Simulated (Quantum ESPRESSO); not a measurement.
# 2H-WSeTe, 1 layer: a series in biaxial strain, part 2 of 8

What law, if any, do the results for 2H-WSeTe, 1 layer follow against biaxial strain?

Quantum ESPRESSO 7.5; plane-wave DFT, PBE, GBRV ultrasoft pseudopotentials.

So far. Step 2 (Variable-cell relaxation of the reference):  The last row is no step: it is a fresh SCF in the final cell with a new plane-wave basis, -0 meV from the row before.

### Step 3. Relaxing the ions, -4 %

File m0.relax.in:

```
&control
  prefix = 'm0.relax'
  outdir = './out'
  pseudo_dir = './pseudo'
  nstep = 40
  forc_conv_thr = 0.0003
  calculation = 'relax'
  tstress = .true.
/
&system
  ibrav = 0
  nat = 3
  ntyp = 3
  ecutwfc = 50
  ecutrho = 250
  occupations = 'smearing'
  smearing = 'fd'
  degauss = 0.002
/
&electrons
  conv_thr = 1e-09
  mixing_beta = 0.4
  electron_maxstep = 120
  mixing_mode = 'plain'
/
&ions
/
ATOMIC_SPECIES
  Te  127.6000  te_pbe_v1.uspp.F.UPF
  W   183.8400  w_pbe_v1.2.uspp.F.UPF
  Se  78.9710  se_pbe_v1.uspp.F.UPF
CELL_PARAMETERS angstrom
  3.30244993824000 0.00000000000000 0.00000000000000
  -1.65122496864000 2.86000554144000 0.00000000000000
  0.00000000000000 0.00000000000000 18.85754675600000
ATOMIC_POSITIONS crystal
  Te  0.333333333300 0.666666666700 0.407024991700
  W   0.000000000000 0.000000000000 0.506884011700
  Se  0.333333333300 0.666666666700 0.592940233700
K_POINTS automatic
  12 12 1 0 0 0
```

On the command line:

```console
$ OMP_NUM_THREADS=1 mpirun -n 4 pw.x -nk 4 -in m0.relax.in > m0.relax.out
```

The program printed:

```text
[banner, memory and clock lines left out]
Program PWSCF v.7.5 starts
[citation notice left out]

[...]
Message from routine setup:
[...]
bravais-lattice index     =            0
     lattice parameter (alat)  =       6.2407  a.u.
     unit-cell volume          =    1201.9459 (a.u.)^3
     number of atoms/cell      =            3
     number of atomic types    =            3
     number of electrons       =        26.00
     number of Kohn-Sham states=           17
     kinetic-energy cutoff     =      50.0000  Ry
     charge density cutoff     =     250.0000  Ry
     scf convergence threshold =      1.0E-09
     mixing beta               =       0.4000
     number of iterations used =            8  plain     mixing
     energy convergence thresh.=      1.0E-04
     force convergence thresh. =      3.0E-04
     Exchange-correlation= SLA  PW   PBE  PBE
                           (   1   4   3   4   0   0   0)
     nstep                     =           40

[...]
PseudoPot. # 1 for Te read from file:
     ./pseudo/te_pbe_v1.uspp.F.UPF
     Pseudo is Ultrasoft + core correction, Zval =  6.0
     Generated by new atomic code, or converted to UPF format
     Using radial grid of  891 points,  5 beta functions with:
                l(1) =   0
                l(2) =   0
                l(3) =   1
                l(4) =   1
                l(5) =   2
     Q(r) pseudized with  6 coefficients,  rinner =    1.800   1.800   1.800
                                                       1.800   1.800

     PseudoPot. # 2 for W  read from file:
     ./pseudo/w_pbe_v1.2.uspp.F.UPF
     Pseudo is Ultrasoft + core correction, Zval = 14.0
     Generated by new atomic code, or converted to UPF format
     Using radial grid of  923 points,  8 beta functions with:
                l(1) =   0
                l(2) =   0
                l(3) =   0
                l(4) =   1
                l(5) =   1
                l(6) =   2
                l(7) =   2
                l(8) =   3
     Q(r) pseudized with  6 coefficients,  rinner =    1.350   1.350   1.350
                                                       1.350   1.350   1.350
                                                       1.350

     PseudoPot. # 3 for Se read from file:
     ./pseudo/se_pbe_v1.uspp.F.UPF
     Pseudo is Ultrasoft + core correction, Zval =  6.0
     Generated by new atomic code, or converted to UPF format
     Using radial grid of  877 points,  6 beta functions with:
                l(1) =   0
                l(2) =   0
                l(3) =   1
                l(4) =   1
                l(5) =   2
                l(6) =   2
     Q(r) pseudized with  8 coefficients,  rinner =    1.300   1.300   1.300
                                                       1.300   1.300

     atomic species   valence    mass     pseudopotential
     Te                6.00   127.60000     Te( 1.00)
     W                14.00   183.84000     W ( 1.00)
     Se                6.00    78.97100     Se( 1.00)

      6 Sym. Ops. (no inversion) found

[...]
number of k points=    19  Fermi-Dirac smearing, width (Ry)=  0.0020
[...]
Dense  grid:    80243 G-vectors     FFT dimensions: (  32,  32, 180)

     Smooth grid:    57203 G-vectors     FFT dimensions: (  30,  30, 162)

     Check: negative core charge=   -0.000001

     Initial potential from superposition of free atoms

     starting charge      25.8994, renormalised to      26.0000

     negative rho (up, down):  6.220E-02 0.000E+00
     Starting wfcs are   21 randomized atomic wfcs

     per-process dynamical memory:    72.1 Mb

     Self-consistent Calculation

     iteration #  1     ecut=    50.00 Ry     beta= 0.40
     Davidson diagonalization with overlap
     ethr =  1.00E-02,  avg # of iterations =  2.1

     Threshold (ethr) on eigenvalues was too large:
     Diagonalizing with lowered threshold

     Davidson diagonalization with overlap
     ethr =  7.10E-04,  avg # of iterations =  1.1

     negative rho (up, down):  6.410E-02 0.000E+00

     total energy              =    -229.21599631 Ry
     estimated scf accuracy    <       0.19778985 Ry

     iteration #  2     ecut=    50.00 Ry     beta= 0.40
[...]
negative rho (up, down):  6.426E-02 0.000E+00

[...]
total energy              =    -229.20736602 Ry
     estimated scf accuracy    <       0.69059270 Ry

     iteration #  3     ecut=    50.00 Ry     beta= 0.40
[...]
negative rho (up, down):  6.505E-02 0.000E+00

[...]
total energy              =    -229.28241244 Ry
     estimated scf accuracy    <       0.02306257 Ry

     iteration #  4     ecut=    50.00 Ry     beta= 0.40
[...]
negative rho (up, down):  6.612E-02 0.000E+00

[...]
total energy              =    -229.28512501 Ry
     estimated scf accuracy    <       0.01537816 Ry

     iteration #  5     ecut=    50.00 Ry     beta= 0.40
[...]
negative rho (up, down):  6.673E-02 0.000E+00

[...]
total energy              =    -229.28683913 Ry
     estimated scf accuracy    <       0.00051433 Ry

     iteration #  6     ecut=    50.00 Ry     beta= 0.40
[...]
negative rho (up, down):  6.687E-02 0.000E+00

[...]
total energy              =    -229.28695659 Ry
     estimated scf accuracy    <       0.00014315 Ry

[...]
iteration #  9     ecut=    50.00 Ry     beta= 0.40
[...]
negative rho (up, down):  6.675E-02 0.000E+00

[...]
total energy              =    -229.28699730 Ry
     estimated scf accuracy    <       0.00000007 Ry

     iteration # 10     ecut=    50.00 Ry     beta= 0.40
[...]
negative rho (up, down):  6.673E-02 0.000E+00

[...]
total energy              =    -229.28699735 Ry
     estimated scf accuracy    <       0.00000002 Ry

     iteration # 11     ecut=    50.00 Ry     beta= 0.40
[...]
negative rho (up, down):  6.673E-02 0.000E+00

[...]
total energy              =    -229.28699736 Ry
     estimated scf accuracy    <          1.0E-09 Ry

     iteration # 12     ecut=    50.00 Ry     beta= 0.40
[...]
negative rho (up, down):  6.673E-02 0.000E+00

[...]
End of self-consistent calculation

          k = 0.0000 0.0000 0.0000 (  7047 PWs)   bands (ev):

   -72.7821 -37.1023 -36.9141 -36.9141 -13.4683 -12.0221  -5.2574  -1.6132
    -1.1198  -1.1198   0.3635   0.3635   0.5539   4.2483   4.2483   5.1598
     5.1598

          k = 0.0000 0.0962 0.0000 (  7094 PWs)   bands (ev):

   -72.7814 -37.0993 -36.9295 -36.9177 -13.3630 -11.9397  -5.1184  -1.8008
    -1.2714  -1.0512   0.1350   0.2231   0.6218   3.9046   4.2918   4.4562
     5.0490

[...]
the Fermi energy is     1.7266 ev

!    total energy              =    -229.28699736 Ry
     estimated scf accuracy    <          6.1E-10 Ry
     smearing contrib. (-TS)   =      -0.00000000 Ry
     internal energy E=F+TS    =    -229.28699736 Ry

     The total energy is F=E-TS. E is the sum of the following terms:
     one-electron contribution =    -896.58133880 Ry
     hartree contribution      =     449.55801941 Ry
     xc contribution           =     -85.62310687 Ry
     ewald contribution        =     303.35942889 Ry

     convergence has been achieved in  12 iterations

     negative rho (up, down):  6.673E-02 0.000E+00

     Forces acting on atoms (cartesian axes, Ry/au):

     atom    1 type  1   force =     0.00000000    0.00000000   -0.03806311
     atom    2 type  2   force =     0.00000000    0.00000000    0.00212300
     atom    3 type  3   force =     0.00000000    0.00000000    0.03594011

     Total force =     0.052393     Total SCF correction =     0.000081

     Computing stress (Cartesian axis) and pressure

     negative rho (up, down):  6.673E-02 0.000E+00
          total   stress  (Ry/bohr**3)                   (kbar)     P=       38.55
   0.00029300  -0.00000000   0.00000000           43.10       -0.00        0.00
  -0.00000000   0.00029300   0.00000000           -0.00       43.10        0.00
   0.00000000  -0.00000000   0.00020025            0.00       -0.00       29.46

     BFGS Geometry Optimization
     Energy error            =      2.7E-03 Ry
     Gradient error          =      3.8E-02 Ry/Bohr

     number of scf cycles    =   1
     number of bfgs steps    =   0

     energy             new  =    -229.2869973610 Ry

     new trust radius        =       0.0380631058 bohr
     new conv_thr            =       0.0000000010 Ry

ATOMIC_POSITIONS (crystal)
Te               0.3333333333        0.6666666667        0.4059568714
W                0.0000000000        0.0000000000        0.5069435869
Se               0.3333333333        0.6666666667        0.5939487788

[...]
NEW-OLD atomic charge density approx. for the potential

     Check: negative core charge=   -0.000001

     negative rho (up, down):  6.675E-02 0.000E+00

     per-process dynamical memory:   113.4 Mb

[...]
!    total energy              =    -229.28924315 Ry
[...]
Total force =     0.033503     Total SCF correction =     0.000010
[...]
number of bfgs steps    =   1
[...]
energy             new  =    -229.2892431457 Ry
[...]
new trust radius        =       0.0418694164 bohr
[...]
!    total energy              =    -229.29060211 Ry
[...]
Total force =     0.013854     Total SCF correction =     0.000031
[...]
number of bfgs steps    =   2
[...]
energy             new  =    -229.2906021057 Ry
[...]
new trust radius        =       0.0296996372 bohr
[...]
!    total energy              =    -229.29089561 Ry
[...]
Total force =     0.000729     Total SCF correction =     0.000021
[...]
number of bfgs steps    =   3
[...]
energy             new  =    -229.2908956119 Ry
[...]
new trust radius        =       0.0016397491 bohr
[...]
Self-consistent Calculation

     iteration #  1     ecut=    50.00 Ry     beta= 0.40
     Davidson diagonalization with overlap
     ethr =  1.00E-06,  avg # of iterations =  2.0

     Threshold (ethr) on eigenvalues was too large:
     Diagonalizing with lowered threshold

     Davidson diagonalization with overlap
     ethr =  9.94E-10,  avg # of iterations =  5.0

     negative rho (up, down):  6.669E-02 0.000E+00

     total energy              =    -229.29089623 Ry
     estimated scf accuracy    <       0.00000044 Ry

[...]
iteration #  8     ecut=    50.00 Ry     beta= 0.40
[...]
negative rho (up, down):  6.669E-02 0.000E+00

[...]
End of self-consistent calculation

          k = 0.0000 0.0000 0.0000 (  7047 PWs)   bands (ev):

   -72.7931 -37.0901 -36.8885 -36.8885 -13.2686 -11.9670  -5.1377  -1.6990
    -0.8159  -0.8159   0.4550   0.6050   0.6050   4.2163   4.2163   5.1220
     5.1229

          k = 0.0000 0.0962 0.0000 (  7094 PWs)   bands (ev):

   -72.7924 -37.0874 -36.9034 -36.8920 -13.1665 -11.8797  -4.9969  -1.7983
    -1.0356  -0.7517   0.2673   0.4700   0.6149   3.8524   4.2402   4.4156
     5.0196

[...]
the Fermi energy is     1.7099 ev

!    total energy              =    -229.29089640 Ry
     estimated scf accuracy    <          1.5E-12 Ry
     smearing contrib. (-TS)   =      -0.00000000 Ry
     internal energy E=F+TS    =    -229.29089640 Ry

     The total energy is F=E-TS. E is the sum of the following terms:
     one-electron contribution =    -883.04170378 Ry
     hartree contribution      =     442.82373436 Ry
     xc contribution           =     -85.53051605 Ry
     ewald contribution        =     296.45758908 Ry

     convergence has been achieved in   8 iterations

     negative rho (up, down):  6.669E-02 0.000E+00

     Forces acting on atoms (cartesian axes, Ry/au):

     atom    1 type  1   force =     0.00000000    0.00000000   -0.00003556
     atom    2 type  2   force =     0.00000000    0.00000000    0.00004894
     atom    3 type  3   force =     0.00000000   -0.00000000   -0.00001338

     Total force =     0.000062     Total SCF correction =     0.000003

     Computing stress (Cartesian axis) and pressure

     negative rho (up, down):  6.669E-02 0.000E+00
          total   stress  (Ry/bohr**3)                   (kbar)     P=       20.35
   0.00020950  -0.00000000   0.00000000           30.82       -0.00        0.00
  -0.00000000   0.00020950   0.00000000           -0.00       30.82        0.00
   0.00000000   0.00000000  -0.00000399            0.00        0.00       -0.59

     Energy error            =      7.8E-07 Ry
     Gradient error          =      4.9E-05 Ry/Bohr

     bfgs converged in   5 scf cycles and   4 bfgs steps
     (criteria: energy <  1.0E-04 Ry, force <  3.0E-04 Ry/Bohr)

     End of BFGS Geometry Optimization

     Final energy             =    -229.2908963959 Ry

     File ./out/m0.relax.bfgs deleted, as requested
Begin final coordinates

ATOMIC_POSITIONS (crystal)
Te               0.3333333333        0.6666666667        0.4039024987
W               -0.0000000000       -0.0000000000        0.5070761853
Se               0.3333333333        0.6666666667        0.5958705531
End final coordinates

[...]
```

Elapsed: 79 s, on 4 MPI ranks of Arm Neoverse V2, shared host; peak memory 0.98 GiB; 5.3 min of CPU time.

The steps of the relaxation:

| step | energy less that of the first step (eV) | largest force (eV/Å) |
| --- | --- | --- |
| 1 | 0.0000 | 0.9786 |
| 2 | -0.0306 | 0.6259 |
| 3 | -0.0490 | 0.2615 |
| 4 | -0.0530 | 0.0152 |
| 5 | -0.0530 | 0.0013 |

The atoms that moved most (Å):

| atom | dx | dy | dz | length |
| --- | --- | --- | --- | --- |
| Te1 | 0.000 | 0.000 | -0.059 | 0.059 |
| Se3 | 0.000 | 0.000 | 0.055 | 0.055 |

Final coordinates:

```cif
data_structure
_symmetry_space_group_name_H-M 'P 1'
_symmetry_Int_Tables_number 1
_cell_length_a 3.3024
_cell_length_b 3.3024
_cell_length_c 18.8575
_cell_angle_alpha 90.000
_cell_angle_beta 90.000
_cell_angle_gamma 120.000
_cell_volume 178.11
loop_
_atom_site_label
_atom_site_type_symbol
_atom_site_fract_x
_atom_site_fract_y
_atom_site_fract_z
_atom_site_occupancy
Te1 Te 0.33333 0.66667 0.40390 1
W2 W 0.00000 0.00000 0.50708 1
Se3 Se 0.33333 0.66667 0.59587 1
```

The relaxation lowers the energy by 18 meV an atom.

This step gave:

```
free energy  : -3119.6616 eV
Fermi energy : 1.710 eV
```

[end of part 2 of 8]

[Logs are printed without paths, hosts, clocks, repeated set-up lines and the standing remarks that a program may print on its own settings, such as how far it seeks lower states.]

[Hosts, paths, dates, database ids (printed as entryN), source tags and the programs' standing remarks are cut or masked in the printed files.]

[Maps of the electrostatic potential energy from the unnamed code leave out the sawtooth potential of an applied field or a dipole correction, so their vacuum need not be flat; planar profiles and work functions include it.]
